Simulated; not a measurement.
# blue phosphorene bilayer, AA': dipole of the cell against applied field, fitted and tested on a withheld row

System: blue phosphorene bilayer, AA', 4 P in the cell. Cell as run: a = 3.250, b = 3.250, c = 24.413 Å, angles 90.0, 90.0, 120.0°, 4 atoms. From the study “Blue phosphorene bilayer (AA') in a perpendicular field”.

Method: plane-wave DFT, PBE-D3(BJ), built-in PAW; response to a field along the normal, atoms held. The program's warnings: xc potential rough in thin density. Semilocal functionals give gaps that are too small, and excitons are not included.

Computed values, one withheld:

| applied field (V/Å) | dipole of the cell (e·Å) |
| --- | --- |
| -0.4 | -0.1532 |
| -0.3 | -0.1148 |
| -0.2 | -0.0765 |
| -0.1 | -0.0382 |
| -0.05 | -0.0191 |
| 0 | 0.0000 |
| 0.05 | ? |
| 0.1 | 0.0382 |
| 0.2 | 0.0765 |
| 0.3 | 0.1148 |
| 0.4 | 0.1532 |

What dipole of the cell should the row at applied field = 0.05 V/Å hold? Fit a suitable law to the other rows.

**Law.** In a weak field the induced dipole is proportional to the field, so the points should lie on a straight line whose intercept is the permanent dipole. In symbols, p = c0 + c1 F, with dipole of the cell in e·Å.

**Fit.** Least squares on 10 rows: the means are -0.005 for F and -0.00191 for the value; the sums about the means are Sxx = 0.60225 and Sxy = 0.23054. So c1 = Sxy/Sxx = 0.382797 and c0 = -0.00191 − c1 × (-0.005) = 3.9851e-6.

| applied field (V/Å) | computed | fit | computed − fit |
| --- | --- | --- | --- |
| -0.4 | -0.1532 | -0.15311 | -0.00009 |
| -0.3 | -0.1148 | -0.11484 | 0.00004 |
| -0.2 | -0.0765 | -0.07656 | 0.00006 |
| -0.1 | -0.0382 | -0.03828 | 0.00008 |
| -0.05 | -0.0191 | -0.01914 | 0.00004 |
| 0 | 0.0000 | 0.00000 | 0.00000 |
| 0.1 | 0.0382 | 0.03828 | -0.00008 |
| 0.2 | 0.0765 | 0.07656 | -0.00006 |
| 0.3 | 0.1148 | 0.11484 | -0.00004 |
| 0.4 | 0.1532 | 0.15312 | 0.00008 |

The slope, 0.383 e Å²/V, is the response of the cell; times 14.40 eV Å it is a polarisability volume α of 5.51 Å³. Over the cell's area of 9.15 Å², 4πα/A = 7.57 Å, which in a slab model is d (1 − 1/ε).

**Prediction.** At applied field = 0.05 V/Å the law predicts 0.01914 e·Å. The computed value is 0.0191 e·Å, within one unit of its last digit of the prediction. The row lies between fitted rows, so this is an interpolation. The miss is of the size of the rounding of the printed values.

Wall times in the study that this comes from, which may hold more runs than are used here (PBE-D3(BJ), P, 4 atoms, k-mesh 18×18×1, cutoff 420 eV), all on 2 threads of Intel Xeon at 2.50GHz (Skylake/Cascade Lake), shared host:

| run | runs | wall time |
| --- | --- | --- |
| SCF, bands and DOS | 1 | 24 s |
| SCF and bands | 10 | 22 to 26 s each |

[Hosts, paths, dates, database ids (printed as entryN), source tags and the programs' standing remarks are cut or masked in the printed files.]

[Maps of the electrostatic potential energy from the program leave out the sawtooth potential of an applied field or a dipole correction, so their vacuum need not be flat; planar profiles and work functions include it.]
